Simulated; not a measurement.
# Band gap of SnS2/SnS2/SnS2 (1T multilayer) from density functionals to GW, part 2 of 2

Wanted: a ladder of band gaps for SnS2/SnS2/SnS2 (1T multilayer), from density functionals to G0W0.

Density functionals, hybrids and G0W0, plane waves, PAW. Known limits of the many-body steps: finite bands, screening cutoff and k mesh; no spin-orbit coupling in G0W0; screening cutoff under 40 eV in some runs.

So far. Step 3 (PBE+SOC on the 6×6×1 mesh): Over mesh and listed points the gap is 1.474 eV, from k = (0.100, 0.100, 0.000) to k = (0.450, 0.000, 0.000). The least direct gap found is 1.720 eV, at k = (0.450, 0.000, 0.000). On the 6×6×1 mesh alone the same run gives 1.517 eV, so that mesh misses an edge of PBE+SOC: 1.517 − 1.474 = +0.043 eV.

## Step 5: G0W0@PBE, 6×6×1 mesh, 812 empty bands, screening to 70 eV, PAW set soft_1 files

G0W0 replaces the xc potential by a self-energy built once from the orbitals of the start. Levels are corrected in the window of bands that the input names, at points of the mesh.

This step: G0W0 on PBE, plane waves, PAW; PAW set soft_1.

Contents of input.yaml:

```yaml
crystal:
  lattice:
    - [3.6694290273, 0.0, 0.0]
    - [-1.8347145136, 3.177818755, 0.0]
    - [0.0, 0.0, 52.4]
  atoms:
    - { symbol: Sn, position: [0.0, 0.0, 0.3889568401] }
    - { symbol: S, position: [0.3333333333, 0.6666666667, 0.4171788905] }
    - { symbol: S, position: [0.6666666667, 0.3333333333, 0.3606875406] }
    - { symbol: Sn, position: [0.0, 0.0, 0.5] }
    - { symbol: S, position: [0.3333333333, 0.6666666667, 0.5282058993] }
    - { symbol: S, position: [0.6666666667, 0.3333333333, 0.4717941007] }
    - { symbol: Sn, position: [0.0, 0.0, 0.6110431599] }
    - { symbol: S, position: [0.3333333333, 0.6666666667, 0.6393124594] }
    - { symbol: S, position: [0.6666666667, 0.3333333333, 0.5828211095] }
  periodic: [true, true, false]
kpoints:
  mp_grid: { grid: [6, 6, 1] }
hamiltonian:
  xc: pbe
  pseudopotentials: { kind: paw, paw: { folder: soft_1 } }
scf:
  occupations: { method: fixed }
  convergence: { dr2_threshold: 1.0e-10 }
gw:
  n_empty_bands: 812
  ecut_chi: 70.0
  qp_bands: [v3, c3]
  qp_kpoints: band_edges
  screening: { model: contour_deformation }
```

Run with:

```console
$ dft run input.yaml --threads 3 --pin off --max-ram 92160MiB --backend cuda --events-out ev --progress --plain --runs-dir out --devices 1 --max-vram 13GiB
```

Numbers of over 12 decimals in the logs are rounded to 6 here.

What it wrote:

```text
GPUs: using 1 of 1 available (devices: 1).
[...]
GPU FFT provider: cuFFT
GPU libraries: cuBLAS 13.8.2, cuFFT 12.4.0, cuSOLVER 12.3.4
Crystal: 9 atoms, lattice volume = 611.025 Å³
Basis set: ecut = 420 eV, 11923 PW (Γ)
Bands: 48, of which v1, the nominal top of the filled ones, is band 39 counted from 1 (38 counted from 0)
Symmetry: 12 space group operations
[...]
k-points: 7 of 36
[...]
1    38     -6.7552   -18.1318     2.2396   -15.4908  0.7314    -7.1603    -7.1565  root
[...]
6    39     -7.0432   -18.0380     2.2618   -15.3547  0.7265    -7.4692    -7.4646  root
     6    40     -4.5342   -10.7503    -3.2099   -14.5694  0.7597    -3.9184    -3.9250  root
     6    41     -4.1428   -11.1388    -3.3720   -15.2073  0.7491    -3.4348    -3.4464  root
     6    42     -3.7568   -11.6416    -3.6074   -15.9839  0.7392    -3.0046    -3.0219  root
[key lines of the parts left out:]
SCF converged after 13 iterations
Free energy (F): -23488.525537 eV
Fermi energy:    -6.728829 eV
```

It took 70 s on 1 × NVIDIA H100 80GB HBM3 (shared by 6 runs) with 3 threads of AMD EPYC 7R13 (Zen 3), shared host; peak memory 3.4 GiB; 1.9 min of CPU time.

Numbers from this step:

| Quantity | Value |
| --- | --- |
| bands summed | 851 |
| plane waves in the screening matrix | 869 |
| G0W0 gap over the corrected points | 2.429 eV |
| k of the valence top | 0, 0.1667, 0 |
| k of the conduction bottom | 0, -0.5, 0 |
| starting gap on the mesh | 1.527 eV |
| Z at the valence top | 0.7338 |
| Z at the conduction bottom | 0.7660 |
| least direct G0W0 gap over the corrected points | 2.657 eV |

Over all 7 irreducible mesh points the G0W0 gap is 2.429 eV, from k = (0.000, 0.167, 0.000) to k = (0.000, -0.500, 0.000). The PBE gap of this run on the mesh is 1.527 eV. The two states that bound the G0W0 gap lie that far apart at the start, so the correction of the gap is 2.429 − 1.527 = +0.902 eV.

## Step 6: The ladder

Each gap is the least one over the points named; times are wall times on shared hosts, not benchmarks. A G0W0 time includes the run's own self-consistent start. Runs with listed points see these and the mesh alone, so an edge that moves elsewhere is missed. Rows marked * are further runs, not shown as steps, whose inputs differ from the G0W0 step on the same start in the columns given; solver thresholds can differ too.

```tsv
level	mesh	files, cutoff	bands summed, screening	points	gap (eV)	valence top	conduction bottom	least direct gap (eV)	time
PBE	6×6×1	soft_1 PAW, 420 eV	-	mesh and path	1.472	(0.100, 0.100, 0.000)	(0.450, 0.000, 0.000)	1.717	10 s
PBE+SOC	6×6×1	soft_1 PAW, 420 eV	-	mesh and listed points	1.474	(0.100, 0.100, 0.000)	(0.450, 0.000, 0.000)	1.720	9.7 s
HSE06	6×6×1	soft_1 PAW, 420 eV	-	mesh and listed points	2.327	(0.100, 0.100, 0.000)	(0.450, 0.000, 0.000)	2.549	50 s
G0W0@PBE*	6×6×1	soft_1 PAW, 420 eV	364, 38 eV	all 7 irreducible mesh points	2.437	(0.000, 0.167, 0.000)	(0.000, -0.500, 0.000)	2.678	30 s
G0W0@PBE	6×6×1	soft_1 PAW, 420 eV	851, 70 eV	all 7 irreducible mesh points	2.429	(0.000, 0.167, 0.000)	(0.000, -0.500, 0.000)	2.657	70 s
```

## Step 7: Results

```json
{"PBE, over mesh and path": "1.472 eV", "PBE+SOC, over mesh and listed points": "1.474 eV", "HSE06, over mesh and listed points": "2.327 eV", "G0W0@PBE (851 bands, 6×6×1), over all 7 irreducible mesh points": "2.429 eV", "known limits": "finite bands, screening cutoff and k mesh; no spin-orbit coupling in G0W0; screening cutoff under 40 eV in some runs"}
```

The rows run from 1.472 eV (PBE) to 2.437 eV (G0W0@PBE (364 bands, 6×6×1)). They differ in bands and screening cutoff of G0W0 and the points over which the gap was sought as well as in level, so only pairs that share these are like for like. PBE+SOC against PBE: 1.474 − 1.472 = +0.002 eV, with the same mesh, set of files (read in its fully relativistic form for the spin-orbit run) and cutoff, and both edges at the same k points. The spin-orbit run sees mesh and listed points alone, so its gap is an upper bound: the coupling can move an edge off these points, and the change over the zone, its sign included where it is small, is not known. HSE06 against PBE: 2.327 − 1.472 = +0.855 eV, with the same mesh, files and cutoff, and both edges at the same k points. G0W0@PBE (851 bands, 6×6×1) moves the gap of its own start on the mesh by 2.429 − 1.527 = +0.902 eV, between the same two levels. Over mesh and path, PBE puts the valence top at k = (0.100, 0.100, 0.000) and conduction bottom at k = (0.450, 0.000, 0.000), where no G0W0 correction was computed. The G0W0 gap over the whole zone is therefore not known from this run; at its settings it can only be equal to or under the 2.429 eV found, and no correction is carried over from another point. For the start itself the gap is 1.472 eV over mesh and path and 1.527 eV on the mesh of the G0W0 run. What spin-orbit coupling does to the G0W0 levels was not computed, so no sum with the G0W0 gap is formed. For G0W0@PBE: from 364 bands and 38 eV to 851 bands and 70 eV the gap moves by 2.429 − 2.437 = −0.008 eV; bands and screening cutoff rise together, so their parts are not told apart. Two runs can't test a law of convergence, so the limit is not known. The G0W0 runs are scalar-relativistic. No pair of G0W0 runs that differ in the mesh alone is shown (6×6×1 is a supercell whose nearest images lie 22 Å apart), so the error from the mesh is not known here. G0W0 is shown with one set of atomic data (soft_1 PAW), so the error from the files is not known here. A screening cutoff under 40 eV is crude: G0W0@PBE with 364 bands at 38 eV.

[Paths, hosts, dates, memory and timing lines, banners, echoed tables and standing remarks are left out of the program output.]

[Logs are printed without paths, hosts, clocks, repeated set-up lines and the standing remarks that a program may print on its own settings, such as how far it seeks lower states.]

[Runs of the session that timed out or met a known fault of the program may be left out.]

[Cells called generated may have been cut or substituted from an entry of the Crystallography Open Database or the Materials Project.]

[Hosts, paths, dates, database ids (printed as entryN), source tags and the programs' standing remarks are cut or masked in the printed files.]
